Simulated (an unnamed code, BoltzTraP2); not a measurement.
**Carriers in CdSiN2 (invented, CuAu-ordered zincblende type)**

How do electrons and holes move in CdSiN2 (invented, CuAu-ordered zincblende type)? Find the band edges, their curvature and the transport coefficients against doping.

Calculated with the unnamed code; DFT PBEsol, scalar-relativistic, plane waves, PAW.

Report form: the programs' logs are mostly left out.

## Step 1: Set-up

It takes space group P-4m2 (No. 115, tetragonal). The conventional cell has a = 3.360 Å, b = 3.360 Å, c = 4.752 Å, α = 90.00°, β = 90.00°, γ = 90.00°. Cd has 4 N at 2.06 Å nearest. Si has 4 N at 2.06 Å nearest. N has 2 Cd at 2.06 Å and 2 Si at 2.06 Å nearest. Farther neighbours and most contacts between anions are not listed.

## Step 2: A first look on a coarse mesh

A cheap first run: it tells metal from semiconductor and sets the mesh and the occupations of what follows.

input.yaml

```yaml
crystal:
  lattice:
    - [3.36021, 0.0, 0.0]
    - [0.0, 3.36021, 0.0]
    - [0.0, 0.0, 4.75205]
  atoms:
    - { symbol: Cd, position: [0.0, 0.0, 0.0] }
    - { symbol: Si, position: [0.5, 0.5, 0.5] }
    - { symbol: "N", position: [0.0, 0.5, 0.25] }
    - { symbol: "N", position: [0.5, 0.0, 0.75] }
kpoints:
  mp_grid: { grid: [6, 6, 4] }
hamiltonian:
  xc: pbesol
scf:
  occupations: { method: gaussian, width: 0.1 }
output:
  forces: true
  stress: true
  eigenvalues: true
```

Run with:

```console
$ dft run input.yaml --threads 2 --pin off --max-ram 5120MiB --backend cpu --events-out ev --progress --plain --runs-dir out
```

The job ended after 1.3 s (2 threads of Arm Neoverse V2, shared host; peak memory 0.33 GiB; 2.4 s of CPU time).

Numbers from this step:

| Item | Value |
| --- | --- |
| free energy | -9561.7152 eV |
| energy at zero smearing | -9561.7145 eV |
| smearing term TS | 0.001303 eV |
| pressure | -8.113 GPa |
| energy per atom | -2390.4286 eV |
| volume per atom | 13.41 Å³ |
| gap on the ground-state mesh | 0 eV |

Force by atom:

| atom | x (eV/Å) | y (eV/Å) | z (eV/Å) | size |
| --- | --- | --- | --- | --- |
| Cd1 | 0.00 | 0.00 | 0.00 | 0.00 |
| Si2 | 0.00 | 0.00 | 0.00 | 0.00 |
| N3 | 0.00 | 0.00 | 5.58 | 5.58 |
| N4 | 0.00 | 0.00 | -5.58 | 5.58 |

The cell starts stretched (-8.1 GPa), and the mesh shows no gap.

## Step 3: Rough relaxation

The start is far from rest, so a rough relaxation on the coarse mesh comes first.

Changes to input.yaml since step 2:

```diff
@@ -20 +20,6 @@
   eigenvalues: true
+relax:
+  adjacent_minimum: "off"
+  f_tol: 0.05
+  max_steps: 80
+  cell: { stress_tol: 0.5 }
```

Elapsed: 10 s, on 2 threads; peak memory 0.35 GiB.

Relaxation path:

| step | energy less that of the first step (eV) | largest force component (eV/Å) | pressure (GPa) | volume (Å³) |
| --- | --- | --- | --- | --- |
| 1 | 0.0000 | 5.5762 | -8.11 | 53.66 |
| 2 | -1.8283 | 2.7543 | -13.60 | 51.79 |
| 3 | -2.6835 | 0.3160 | -0.02 | 47.05 |
| 4 | -2.7632 | 0.5388 | -0.88 | 47.28 |
| 5 | -2.7970 | 0.1199 | -0.86 | 47.00 |
| 6 | -2.7992 | 0.0107 | -0.20 | 46.89 |
| 7* | -2.7969 | 0.0098 | -0.33 | 46.89 |

Relaxation steps marked * repeat the geometry before them on a plane-wave basis chosen anew for their cell, so energy and pressure can jump there.

Forces are held to the 8 operations that the run works with; a distortion that breaks them can't arise in this run.

| conventional cell, symmetrised | before | after | change |
| --- | --- | --- | --- |
| a (Å) | 3.360 | 3.043 | -9.4 % |
| b (Å) | 3.360 | 3.043 | -9.4 % |
| c (Å) | 4.752 | 5.064 | +6.6 % |
| volume (Å³/atom) | 13.41 | 11.72 | -12.6 % |

The atoms that moved most (Å, as changes of fractional coordinates times the final cell):

| atom | dx | dy | dz | length |
| --- | --- | --- | --- | --- |
| N3 | 0.000 | 0.000 | 0.345 | 0.345 |
| N4 | 0.000 | 0.000 | -0.345 | 0.345 |

The relaxed structure:

```cif
data_structure
_symmetry_space_group_name_H-M 'P 1'
_symmetry_Int_Tables_number 1
_cell_length_a 3.0429
_cell_length_b 3.0429
_cell_length_c 5.0637
_cell_angle_alpha 90.000
_cell_angle_beta 90.000
_cell_angle_gamma 90.000
_cell_volume 46.89
loop_
_atom_site_label
_atom_site_type_symbol
_atom_site_fract_x
_atom_site_fract_y
_atom_site_fract_z
_atom_site_occupancy
Cd1 Cd 0.00000 0.00000 0.00000 1
Si2 Si 0.50000 0.50000 0.50000 1
N3 N 0.00000 0.50000 0.31820 1
N4 N 0.50000 0.00000 0.68180 1
```

A gap read on the k-mesh alone can miss the band edges.

Numbers from this step:

- free energy: -9564.5120 eV
- pressure: -0.3339 GPa
- energy per atom: -2391.1280 eV
- volume per atom: 11.72 Å³
- VBM k: 0, -0.5, -0.5
- CBM k: 0, 0, 0
- gap on the ground-state mesh: 1.168 eV
- direct gap on the ground-state mesh: 1.180 eV

The relaxation ends with a largest force component of 0.0098 eV/Å and a pressure of -0.33 GPa.

## Step 4: Relaxing the structure

Gaps and masses hang on the geometry, which is therefore relaxed at this level first.

input.yaml

```yaml
crystal:
  lattice:
    - [3.0429218436, 0.0, 0.0]
    - [0.0, 3.0429218436, 0.0]
    - [0.0, 0.0, 5.0637359099]
  atoms:
    - { symbol: Cd, position: [0.0, 0.0, 0.0] }
    - { symbol: Si, position: [0.5, 0.5, 0.5] }
    - { symbol: "N", position: [0.0, 0.5, 0.3182019002] }
    - { symbol: "N", position: [0.5, 0.0, 0.6817980998] }
kpoints:
  mp_grid: { grid: [10, 10, 6] }
hamiltonian:
  xc: pbesol
scf:
  occupations: { method: gaussian, width: 0.02 }
output:
  forces: true
  stress: true
  eigenvalues: true
  write_density: true
  write_potential: true
  elf: true
  volumetric_format: npy
relax:
  adjacent_minimum: "off"
  f_tol: 0.005
  max_steps: 80
  cell: { stress_tol: 0.05 }
```

Elapsed: 16 s, on 2 threads; peak memory 0.41 GiB; 31 s of CPU time.

The steps of the relaxation:

| step | energy less that of the first step (eV) | largest force component (eV/Å) | pressure (GPa) | volume (Å³) |
| --- | --- | --- | --- | --- |
| 1 | 0.0000 | 0.0122 | -0.30 | 46.89 |
| 2 | -0.0004 | 0.0001 | -0.08 | 46.83 |
| 3 | -0.0005 | 0.0002 | -0.01 | 46.81 |
| 4* | -0.0003 | 0.0002 | -0.02 | 46.81 |

Relaxation steps marked * repeat the geometry before them on a plane-wave basis chosen anew for their cell, so energy and pressure can jump there.

The run keeps the 8 symmetry operations that it works with, so distortions that break them were not tested.

| conventional cell, symmetrised | before | after | change |
| --- | --- | --- | --- |
| a (Å) | 3.043 | 3.038 | -0.2 % |
| b (Å) | 3.043 | 3.038 | -0.2 % |
| c (Å) | 5.064 | 5.073 | +0.2 % |
| volume (Å³/atom) | 11.72 | 11.70 | -0.2 % |

Final coordinates:

```cif
data_structure
_symmetry_space_group_name_H-M 'P 1'
_symmetry_Int_Tables_number 1
_cell_length_a 3.0376
_cell_length_b 3.0376
_cell_length_c 5.0727
_cell_angle_alpha 90.000
_cell_angle_beta 90.000
_cell_angle_gamma 90.000
_cell_volume 46.81
loop_
_atom_site_label
_atom_site_type_symbol
_atom_site_fract_x
_atom_site_fract_y
_atom_site_fract_z
_atom_site_occupancy
Cd1 Cd 0.00000 0.00000 0.00000 1
Si2 Si 0.50000 0.50000 0.50000 1
N3 N 0.00000 0.50000 0.31798 1
N4 N 0.50000 0.00000 0.68202 1
```

This step gave:

| Property | Result |
| --- | --- |
| free energy | -9564.5154 eV |
| pressure | -0.01559 GPa |
| energy per atom | -2391.1288 eV |
| volume per atom | 11.70 Å³ |
| gap on the ground-state mesh | 1.169 eV |
| direct gap on the ground-state mesh | 1.189 eV |

ELF in the ac plane at fractional y = 0.000, with atoms of Cd and N within 0.2 Å of it. It is the smooth field of the valence electrons, not physical close to the nuclei.

Ten even steps from '_' (0.01) to '@' (0.92):
```
@@%%##++--::..........::--++##%%
####++==::....::--::....::==++##
++++==--....::==++==::....--==++
----::....--**##%%##**--....::--
::......--##%%%%%%%%%%##--......
......--##%%%%%%##%%%%%%##--....
....::**%%@@%%==::==%%@@%%**::..
__..--##%%@@**..__..**@@%%##--..
__..--##%%%%**::__::**%%%%##--..
____::**%%%%##++==++##%%%%**::__
____..==**%%%%%%##%%%%%%**==..__
______::==**##%%%%%%##**==::____
______..::==****##****==::..____
________..::--======--::..______
____________..::::::..__________
______________......____________
________________________________
________________________________
........__________________......
............__________..........
::::..........______..........::
------::::......__......::::----
++++====--::....__....::--====++
##**++==--::....__....::--==++**
@@%%**++==--..........--==++**%%
@@@@##++==::..........::==++##@@
```
Columns run along a (3.0 Å), rows up along c (5.1 Å). Atoms in or near the plane, at fractional coordinates: Cd at (0.00, 0.00), N at (0.50, 0.68).

Valence density in the ac plane at fractional y = 0.000, with atoms of Cd and N within 0.2 Å of it. It is the smooth field of the valence electrons, not physical close to the nuclei.

Ten steps, logarithmic in the rise over the least value, from '_' (0 e/Å³) to '@' (27 e/Å³):
```
@@@@%%**==::..______..::==**%%@@
%%%%##++--::..........::--++##%%
****++==::::..........::::==++**
====--::::::::::::::::::::::--==
::::::::::::----------::::::::::
........::--====++====--::......
____....::==++++++++++==::....__
____....--==++++++++++==--....__
______..::==++++++++++==::..____
______..::--==++++++==--::..____
______....::--======--::....____
________..::::------::::..______
__________....::::::....________
____________..........__________
________________________________
________________________________
________________________________
________________________________
________________________________
......______________________....
::::....__________________....::
====--::....__________....::--==
****++==::..__________..::==++**
%%%%##++--::..______..::--++##%%
@@@@%%**==::..______..::==**%%@@
@@@@%%##==::..______..::==##%%@@
```
Columns run along a (3.0 Å), rows up along c (5.1 Å). Atoms in or near the plane, at fractional coordinates: Cd at (0.00, 0.00), N at (0.50, 0.68).

Electrostatic potential energy in the ac plane at fractional y = 0.000, with atoms of Cd and N within 0.2 Å of it. With pseudopotentials it is smooth inside the atoms' cores, unlike the true potential.

Ten even steps from '_' (-39 eV) to '@' (17 eV):
```
::--====++**%%@@@@@@%%**++====--
--====++++##%%@@@@@@%%##++++====
====++++**%%%%@@@@@@%%%%**++++==
++++**##%%%%@@%%%%%%@@%%%%##**++
######%%%%%%##**++**##%%%%%%####
%%%%@@@@@@##==::..::==##@@@@@@%%
@@@@@@@@%%++..______..++%%@@@@@@
@@@@@@@@%%==__________==%%@@@@@@
@@@@@@@@%%==__________==%%@@@@@@
@@@@@@@@@@**::______::**@@@@@@@@
@@@@@@@@@@%%**==--==**%%@@@@@@@@
@@@@@@@@@@@@%%######%%@@@@@@@@@@
@@@@@@@@@@@@@@@@@@@@@@@@@@@@@@@@
@@@@@@@@@@@@@@@@@@@@@@@@@@@@@@@@
@@@@@@@@@@@@@@@@@@@@@@@@@@@@@@@@
@@@@@@@@@@@@@@@@@@@@@@@@@@@@@@@@
@@@@@@@@@@@@@@@@@@@@@@@@@@@@@@@@
@@@@@@@@@@@@@@@@@@@@@@@@@@@@@@@@
@@@@@@@@@@@@@@@@@@@@@@@@@@@@@@@@
%%%%@@@@@@@@@@@@@@@@@@@@@@@@@@%%
######%%%%@@@@@@@@@@@@@@%%%%####
++++****%%%%@@@@@@@@@@%%%%****++
====++++**%%%%@@@@@@%%%%**++++==
--====++++##%%@@@@@@%%##++++====
::--====++**%%%%@@%%%%**++====--
::::--==++**%%%%@@%%%%**++==--::
```
Columns run along a (3.0 Å; values clipped at the 3rd and 97th percentile), rows up along c (5.1 Å). Atoms in or near the plane, at fractional coordinates: Cd at (0.00, 0.00), N at (0.50, 0.68).

## Step 5: Tight relaxation

The runs that follow take small differences, which need a base closer to rest than an ordinary relaxation gives.

input.yaml

```yaml
crystal:
  lattice:
    - [3.0375942773, 0.0, 0.0]
    - [0.0, 3.0375942773, 0.0]
    - [0.0, 0.0, 5.0727373573]
  atoms:
    - { symbol: Cd, position: [0.0, 0.0, 0.0] }
    - { symbol: Si, position: [0.5, 0.5, 0.5] }
    - { symbol: "N", position: [0.0, 0.5, 0.3179808497] }
    - { symbol: "N", position: [0.5, 0.0, 0.6820191503] }
kpoints:
  mp_grid: { grid: [10, 10, 6] }
hamiltonian:
  xc: pbesol
scf:
  occupations: { method: fixed }
output:
  forces: true
  stress: true
  eigenvalues: true
relax:
  adjacent_minimum: "off"
  f_tol: 0.001
  max_steps: 60
  cell: { stress_tol: 0.01 }
```

Wall time 11 s (2 threads); peak memory 0.4 GiB; 21 s of CPU time.

Little changed from the start: no atom moved by 0.005 Å and no cell edge by 0.1 %.

Numbers from this step:

```
pressure                     : -0.003122 GPa
gap on the ground-state mesh : 1.170 eV
```

## Step 6: Band mesh and path

Transport needs the bands over the whole zone. They are solved at fixed density on 18×18×12 points, with empty bands.

input.yaml

```yaml
crystal:
  lattice:
    - [3.037637888, 0.0, 0.0]
    - [0.0, 3.037637888, 0.0]
    - [0.0, 0.0, 5.072272005]
  atoms:
    - { symbol: Cd, position: [0.0, 0.0, 0.0] }
    - { symbol: Si, position: [0.5, 0.5, 0.5] }
    - { symbol: "N", position: [0.0, 0.5, 0.3179772032] }
    - { symbol: "N", position: [0.5, 0.0, 0.6820227968] }
kpoints:
  mp_grid: { grid: [10, 10, 6] }
  band_path:
    path:
      - [[0.0, 0.0, 0.0], [0.0, 0.5, 0.0], [0.5, 0.5, 0.0], [0.0, 0.0, 0.0], [0.0, 0.0, 0.5], [0.0, 0.5, 0.5], [0.5, 0.5, 0.5], [0.0, 0.0, 0.5]]
      - [[0.0, 0.5, 0.0], [0.0, 0.5, 0.5]]
      - [[0.5, 0.5, 0.0], [0.5, 0.5, 0.5]]
    npoints: 8
hamiltonian:
  xc: pbesol
scf:
  occupations: { method: gaussian, width: 0.01 }
  n_extra_bands: 10
output:
  eigenvalues: true
  boltztrap: { nscf_kmesh: [18, 18, 12] }
checkpoint:
  read: start.run
  write: ck
  compress: false
  write_wavefunctions: false
  write_every: 100000
```

Wall time 19 s (2 threads); peak memory 0.45 GiB.

Electronic bands along the path, in eV, zero at the Fermi level of the run; v1 is the highest filled band, c1 the lowest empty one:

| point | v4 | v3 | v2 | v1 | c1 | c2 | c3 |
| --- | --- | --- | --- | --- | --- | --- | --- |
| Γ | -4.55 | -3.08 | -0.60 | -0.60 | 0.58 | 3.69 | 5.68 |
| halfway | -4.18 | -3.69 | -1.69 | -0.63 | 2.40 | 3.83 | 6.74 |
| X | -3.89 | -3.77 | -3.71 | -0.70 | 3.56 | 4.72 | 4.77 |
| halfway | -4.56 | -3.81 | -3.40 | -1.78 | 2.83 | 3.78 | 7.55 |
| M | -4.38 | -3.07 | -3.07 | -2.30 | 2.23 | 2.23 | 6.05 |
| halfway | -5.41 | -3.07 | -3.00 | -1.06 | 2.63 | 5.08 | 7.43 |
| Γ | -4.55 | -3.08 | -0.60 | -0.60 | 0.58 | 3.69 | 5.68 |
| halfway | -4.37 | -3.64 | -0.83 | -0.83 | 1.49 | 3.49 | 5.17 |
| Z | -4.16 | -4.16 | -1.08 | -1.08 | 3.13 | 3.41 | 3.57 |
| halfway | -3.99 | -3.22 | -2.07 | -0.83 | 2.84 | 4.16 | 6.10 |
| R | -3.79 | -2.44 | -1.97 | -0.58 | 2.65 | 3.47 | 5.56 |
| halfway | -5.42 | -3.23 | -2.79 | -1.10 | 4.07 | 4.63 | 5.94 |
| A | -4.88 | -4.04 | -4.04 | -2.47 | 4.93 | 4.93 | 6.94 |
| halfway | -3.87 | -3.80 | -2.74 | -0.69 | 3.14 | 5.50 | 6.13 |
| Z | -4.16 | -4.16 | -1.08 | -1.08 | 3.13 | 3.41 | 3.57 |
| jump to X | -3.89 | -3.77 | -3.71 | -0.70 | 3.56 | 4.72 | 4.77 |
| halfway | -3.78 | -3.10 | -2.81 | -0.64 | 3.10 | 4.16 | 5.10 |
| R | -3.79 | -2.44 | -1.97 | -0.58 | 2.65 | 3.47 | 5.56 |
| jump to M | -4.38 | -3.07 | -3.07 | -2.30 | 2.23 | 2.23 | 6.05 |
| halfway | -4.62 | -3.58 | -3.58 | -2.40 | 3.30 | 3.30 | 6.88 |
| A | -4.88 | -4.04 | -4.04 | -2.47 | 4.93 | 4.93 | 6.94 |

On this path the gap is indirect, 1.17 eV, with the valence top at R and the conduction bottom at Γ. The least direct gap is 1.19 eV.

## Step 7: Effective masses

Central differences along 13 directions give the curvature at each extremum. Two step lengths are used, which the caption names.

input.yaml, the sections that differ from step 6:

```yaml
kpoints:
  mp_grid: { grid: [10, 10, 6] }
output:
  eigenvalues: true
  eigenstates:
    kpoints:
      - [0.0, 0.0, 0.0]
      - [0.003867641, 0.0, 0.0]
      - [0.0, 0.003867641, 0.0]
      - [0.0, 0.0, 0.006458217]
      - [0.002734835, 0.002734835, 0.0]
      - [0.002734835, -0.002734835, 0.0]
      - [0.002734835, 0.0, 0.004566649]
      - [0.002734835, 0.0, -0.004566649]
      [... 151 more points cut here ...]
# crystal, hamiltonian, scf, checkpoint: as in step 6
```

Elapsed: 10 s, on 2 threads; peak memory 0.39 GiB; 20 s of CPU time.

Numbers from this step:

* gap: 1.170 eV
* least direct gap at the extrema: 1.189 eV

Principal masses from central differences at 0.008 and 0.03 1/Å; none where several bands meet, where no mass tensor could be fitted or where the gap at the point is too small for a parabola. Band extrema:

| band | point | k1 | k2 | k3 | valleys in the zone | degeneracy | E - E_VBM (eV) | direct gap there (eV) | m1 (m_e) | m2 (m_e) | m3 (m_e) | DOS mass of one valley (m_e) | conductivity mass (m_e) | non-parabolicity (1/eV) |
| --- | --- | --- | --- | --- | --- | --- | --- | --- | --- | --- | --- | --- | --- | --- |
| conduction | Γ | 0 | 0 | 0 | 1 | 1 | 1.17 | 1.189 | 0.178 | 0.178 | 0.348 | 0.223 | 0.213 | - |
| valence | R | 0 | -0.5 | -0.5 | 2 | 1 | 0 | 3.229 | 0.973 | 3.56 | 4.98 | 2.58 | 1.99 | - |
| valence | Γ | 0 | 0 | 0 | 1 | 2 | -0.0192 | 1.189 | - | - | - | - | - | - |

Cartesian directions of the cell. Directional masses, by row:

| band | point | branch from the edge | offset from the edge (eV) | m along 100 (m_e) | m along 010 (m_e) | m along 001 (m_e) | m along 110 (m_e) | m along 101 (m_e) | m along 011 (m_e) | m along 111 (m_e) |
| --- | --- | --- | --- | --- | --- | --- | --- | --- | --- | --- |
| conduction | Γ | 1 | 0 | 0.178 | 0.178 | 0.348 | 0.178 | 0.236 | 0.236 | 0.213 |
| valence | R | 1 | 0 | 0.97 | 3.48 | 5.05 | 1.54 | 1.62 | 4.13 | 1.99 |
| valence | Γ | 1 | 0 | - | - | 1.34 | 2.46 | 2.64 | 2.64 | 1.92 |
| valence | Γ | 2 | 0 | 0.179 | 0.179 | 1.34 | 0.191 | 0.315 | 0.315 | 0.267 |

Band alignment, in eV, zero at the valence-band maximum:

|  | energy (eV) |
| --- | --- |
| conduction Γ | 1.17 |
| valence R | 0.00 |
| valence Γ | -0.02 |
| valence Γ | -0.02 |

The refined gap is 1.170 eV, within a few meV of the value on the ground-state mesh.

(Continued in part 2 of 2.)

[Launcher and loader lines and one remark on files are left out of these logs.]

[Logs are printed without paths, hosts, clocks, repeated set-up lines and the standing remarks that a program may print on its own settings, such as how far it seeks lower states.]

[Hosts, paths, dates, database ids (printed as entryN), source tags and the programs' standing remarks are cut or masked in the printed files.]
